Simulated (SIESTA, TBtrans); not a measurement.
# Green-function transport: 17 atomic layers of GaAs(001), As-terminated, between Ag(100) leads (relaxed at zero bias, lead layers held), part 2 of 2

A study of how the conductance of 17 atomic layers of GaAs(001), As-terminated, between Ag(100) leads (relaxed at zero bias, lead layers held) changes with the level of theory. The current runs along the third cell vector; the first and last atoms are layers of the leads.

SIESTA 5.4.2 and TBtrans 5.4.2; PBE, numerical atomic orbitals (DZP), PseudoDojo norm-conserving files converted to PSML; other levels are named step by step (the session's first sound run).

So far, conductance (G₀): step 5 (transmission at zero bias, case PBE, DZP, periodic) 0.0103. Also open channels of the lead: step 5 1.84.

## (6) The junction at zero bias, case basis SZP

This step: PBE, numerical atomic orbitals (SZP), PseudoDojo norm-conserving files converted to PSML; periodic run of the junction (SIESTA 5.4.2).

Changed here: basis SZP. A smaller basis is cheaper as a rule and a larger one more complete; the conductance shows what that is worth. The electrode was run again at this level first.

DEV.fdf reads:

```
SystemLabel DEV
NumberOfAtoms 43
NumberOfSpecies 3
%block ChemicalSpeciesLabel
  1 47 Ag
  2 33 As
  3 31 Ga
%endblock ChemicalSpeciesLabel
LatticeConstant 1.0 Ang
%block LatticeVectors
  4.150000 0.000000 0.000000
  0.000000 4.150000 0.000000
  0.000000 0.000000 50.988907
%endblock LatticeVectors
AtomicCoordinatesFormat Ang
%block AtomicCoordinatesAndAtomicSpecies
  0.000000 0.000000 1.037500 1
  2.075000 2.075000 1.037500 1
  2.075000 0.000000 3.112500 1
  0.000000 2.075000 3.112500 1
  0.000000 0.000000 5.187500 1
  2.075000 2.075000 5.187500 1
  2.075000 0.000000 7.262500 1
  0.000000 2.075000 7.262500 1
  0.000000 0.000000 9.317613 1
  2.075000 2.075000 9.309308 1
  2.075000 0.000000 11.263455 1
  -0.000000 2.075000 11.504095 1
  -0.000000 -0.000000 13.203689 2
  2.075000 0.000000 14.637093 3
  2.075000 2.075000 16.026026 2
  0.000000 2.075000 17.419747 3
  -0.000000 0.000000 18.819820 2
  2.075000 0.000000 20.228348 3
  2.075000 2.075000 21.635569 2
  -0.000000 2.075000 23.045655 3
  -0.000000 -0.000000 24.454723 2
  2.075000 0.000000 25.864621 3
  2.075000 2.075000 27.275155 2
  -0.000000 2.075000 28.683565 3
  0.000000 0.000000 30.093358 2
  2.075000 0.000000 31.494480 3
  2.075000 2.075000 32.890342 2
  -0.000000 2.075000 34.279288 3
  0.000000 0.000000 35.716564 2
  2.075000 0.000000 37.412651 1
  0.000000 2.075000 37.652927 1
  -0.000000 0.000000 39.600203 1
  2.075000 2.075000 39.609153 1
  2.075000 -0.000000 41.660899 1
  0.000000 2.075000 41.665986 1
  0.000000 0.000000 43.726407 1
  2.075000 2.075000 43.726407 1
  2.075000 0.000000 45.801407 1
  0.000000 2.075000 45.801407 1
  0.000000 0.000000 47.876407 1
  2.075000 2.075000 47.876407 1
  2.075000 0.000000 49.951407 1
  0.000000 2.075000 49.951407 1
%endblock AtomicCoordinatesAndAtomicSpecies
XC.Functional GGA
XC.Authors PBE
PAO.BasisSize SZP
PAO.EnergyShift 0.01 Ry
PAO.SplitNorm 0.15
Mesh.Cutoff 300 Ry
ElectronicTemperature 300 K
Spin non-polarized
MaxSCFIterations 200
SCF.MustConverge true
SCF.DM.Tolerance 0.0001
SCF.H.Tolerance 0.001 eV
SCF.Mixer.Method Pulay
SCF.Mixer.Weight 0.05
SCF.Mixer.History 10
WriteMullikenPop 1
%block kgrid.MonkhorstPack
  6 0 0 0.0
  0 6 0 0.0
  0 0 2 0.0
%endblock kgrid.MonkhorstPack
%block TS.Elecs
  Left
  Right
%endblock TS.Elecs
%block TS.Elec.Left
  HS ELEC.TSHS
  DM-init bulk
  chemical-potential Left
  semi-inf-direction -A3
  electrode-position 1
  bulk true
  Eta 0.0001 eV
  Out-of-core true
  tbt.Out-of-core false
%endblock TS.Elec.Left
%block TS.Elec.Right
  HS ELEC.TSHS
  DM-init bulk
  chemical-potential Right
  semi-inf-direction +A3
  electrode-position end -1
  bulk true
  Eta 0.0001 eV
  Out-of-core true
  tbt.Out-of-core false
%endblock TS.Elec.Right
%block TS.ChemPots
  Left
  Right
%endblock TS.ChemPots
%block TS.ChemPot.Left
  mu V/2
  contour.eq
    begin
      C-Left
      T-Left
    end
%endblock TS.ChemPot.Left
%block TS.Contour.C-Left
  part circle
  from -110.0 eV + V/2 to -10 kT + V/2
  points 40
  method g-legendre
%endblock TS.Contour.C-Left
%block TS.Contour.T-Left
  part tail
  from prev to inf
  points 10
  method g-fermi
%endblock TS.Contour.T-Left
%block TS.ChemPot.Right
  mu -V/2
  contour.eq
    begin
      C-Right
      T-Right
    end
%endblock TS.ChemPot.Right
%block TS.Contour.C-Right
  part circle
  from -110.0 eV - V/2 to -10 kT - V/2
  points 40
  method g-legendre
%endblock TS.Contour.C-Right
%block TS.Contour.T-Right
  part tail
  from prev to inf
  points 10
  method g-fermi
%endblock TS.Contour.T-Right
TS.Elecs.Neglect.Principal true
TS.Contours.Eq.Pole 2.5 eV
%block TS.Contours.nEq
  neq
%endblock TS.Contours.nEq
%block TS.Contour.nEq.neq
  part line
  from -|V|/2 - 5 kT to |V|/2 + 5 kT
  delta 0.02 eV
  method mid-rule
%endblock TS.Contour.nEq.neq
Diag.ParallelOverK true
SaveElectrostaticPotential true
DM.UseSaveDM true
SolutionMethod diagon
TS.HS.Save true
```

On the command line:

```console
$ OMP_NUM_THREADS=1 mpirun -n 4 siesta DEV.fdf > szp.scf0.out
```

Wall time 6.7 min (4 MPI ranks of Intel Xeon Platinum 8375C at 2.90GHz (Ice Lake), shared host); peak memory 1.6 GiB.

This step gave:

* free energy: -152243.9502 eV
* Fermi energy: -2.963 eV
* orbitals: 576
* lead step: -0.009202 eV

Counted from each run's Fermi level, the end layer's on-site energies lie 0.0092 eV from those of the bulk electrode, a small step on average. The largest force on an atom between the electrode layers is 0.54 eV/Å.

## (7) Transmission at zero bias, case basis SZP

This step: PBE, numerical atomic orbitals (SZP), PseudoDojo norm-conserving files converted to PSML; Hamiltonian of the periodic cell between leads' self-energies (TBtrans 5.4.2).

TBT.fdf reads:

```
TS.Voltage 0 eV
TBT.HS DEV.TSHS
%block TBT.k
  12 0 0 0.0
  0 12 0 0.0
  0 0 1 0.0
%endblock TBT.k
%block TBT.Contour.line
  from -1.02 eV to 1.02 eV
  delta 0.04 eV
  method mid-rule
%endblock TBT.Contour.line
TBT.T.Bulk true
TBT.DOS.Gf true
TBT.T.Eig 0
TBT.Elecs.Eta 0.0001 eV
%include DEV.fdf
```

On the command line:

```console
$ OMP_NUM_THREADS=1 mpirun -n 4 tbtrans TBT.fdf > szp.tbt0.out
```

Elapsed: 96 s, on 4 MPI ranks; peak memory 0.23 GiB.

Numbers from this step:

```
transmission at the Fermi level : 0.008669
conductance                     : 0.009841 G₀
conductance per area            : 4.43e12 S/m²
```

One spin. Table of transmission by energy, zero at the Fermi level:

| energy (eV) | transmission |
| --- | --- |
| -1.000 | 0.150 |
| -0.920 | 0.104 |
| -0.800 | 0.0680 |
| -0.760 | 0.0866 |
| -0.720 | 0.0525 |
| -0.600 | 0.0276 |
| -0.520 | 0.0228 |
| -0.480 | 0.0279 |
| -0.440 | 0.0207 |
| -0.320 | 0.00952 |
| -0.240 | 0.00884 |
| -0.160 | 0.00892 |
| -0.080 | 0.0243 |
| -0.040 | 0.00913 |
| 0.000 | 0.00867 |
| 0.040 | 0.00849 |
| 0.160 | 0.00864 |
| 0.240 | 0.00921 |
| 0.320 | 0.0103 |
| 0.440 | 0.0138 |
| 0.520 | 0.0179 |
| 0.600 | 0.0244 |
| 0.720 | 0.0402 |
| 0.800 | 0.0605 |
| 0.920 | 0.117 |
| 1.000 | 0.132 |

The conductance is 0.00984 G0, 4.4 % under that of the case PBE, DZP, periodic. That is a thermal mean; T at the Fermi level itself gives 0.00867 G0. A single transverse k-point gives 76 % of T at the Fermi level, so the value hangs on the mesh. Per area that is a resistance of 0.226 Ω µm².

## (8) Levels compared

This step: transmission of one junction over levels of basis, functional and code, with cost (SIESTA post-processed).

The levels are set side by side. They share one geometry, unless a row names other leads, so they differ by the settings that each row names.

Times from shared hosts. Ladder, by row:

| level | program | T at E_F, sum over listed spins | conductance (G0) | r.m.s. of T(E) from the first row | core-minutes, all zero-bias steps |
| --- | --- | --- | --- | --- | --- |
| PBE, DZP, periodic | TBtrans | 0.009697 | 0.01029 | 0 | 84.65 |
| basis SZP | TBtrans | 0.008669 | 0.009841 | 0.009912 | 34.96 |

1e-10 stands for smaller values and for energies where a level's lead has no channel. Transmission against energy, zero at the Fermi level:

| energy (eV) | PBE, DZP, periodic | basis SZP |
| --- | --- | --- |
| -1.000 | 0.149 | 0.150 |
| -0.960 | 0.158 | 0.117 |
| -0.920 | 0.0955 | 0.104 |
| -0.880 | 0.113 | 0.112 |
| -0.800 | 0.0868 | 0.0680 |
| -0.720 | 0.0685 | 0.0525 |
| -0.640 | 0.0336 | 0.0289 |
| -0.600 | 0.0294 | 0.0276 |
| -0.520 | 0.0240 | 0.0228 |
| -0.440 | 0.0236 | 0.0207 |
| -0.360 | 0.0136 | 0.0113 |
| -0.320 | 0.0104 | 0.00952 |
| -0.240 | 0.00925 | 0.00884 |
| -0.160 | 0.00969 | 0.00892 |
| -0.120 | 0.0177 | 0.0168 |
| -0.040 | 0.00989 | 0.00913 |
| 0.000 | 0.00970 | 0.00867 |
| 0.040 | 0.00950 | 0.00849 |
| 0.120 | 0.00962 | 0.00848 |
| 0.160 | 0.01000 | 0.00864 |
| 0.240 | 0.0108 | 0.00921 |
| 0.320 | 0.0124 | 0.0103 |
| 0.360 | 0.0138 | 0.0142 |
| 0.440 | 0.0174 | 0.0138 |
| 0.520 | 0.0232 | 0.0179 |
| 0.600 | 0.0317 | 0.0244 |
| 0.640 | 0.0372 | 0.0286 |
| 0.720 | 0.0523 | 0.0402 |
| 0.800 | 0.0790 | 0.0605 |
| 0.880 | 0.116 | 0.0980 |
| 0.920 | 0.126 | 0.117 |
| 1.000 | 0.138 | 0.132 |

## (9) Summary of results

```
conductance, PBE, DZP, periodic                                                      : 0.0103 G₀
conductance, basis SZP                                                               : 0.00984 G₀
largest force component left on a free atom in the relaxation shown, at its settings : 0.0869 eV/Å
```

What this shows: The conductance is 0.0103 G0 by PBE, DZP, periodic and spans 0.00984 (basis SZP) to 0.0103 G0 (PBE, DZP, periodic) over the 2 levels of the ladder counted here; side tests aren't counted. So the choice hardly matters here. In the case PBE, DZP, periodic the junction passes 0.56 % of what the lead's channels allow. Among rungs that give a conductance the cost spans 35 to 85 core-minutes on shared hosts, where costs within about 30 % count as alike and the number of cycles enters too; among the ladder's rungs the cheapest within 10 % of the conductance by PBE, DZP, periodic is basis SZP, a match at the Fermi level that need not hold over the whole curve. The transverse mesh and the energy step were not refined, so the conductance is not shown to be converged. The barrier is strained to the lead's lattice, with one termination and registry; semilocal functionals give it too small a gap. Of the session's 8 records, 1 is not shown: repeated electrode runs and relaxations, cycles of the same form as earlier ones, some side tests of settings, or summaries that rest on unsound runs.

[Logs are printed without paths, hosts, clocks, repeated set-up lines and the standing remarks that a program may print on its own settings, such as how far it seeks lower states.]

[Hosts, paths, dates, database ids (printed as entryN), source tags and the programs' standing remarks are cut or masked in the printed files.]
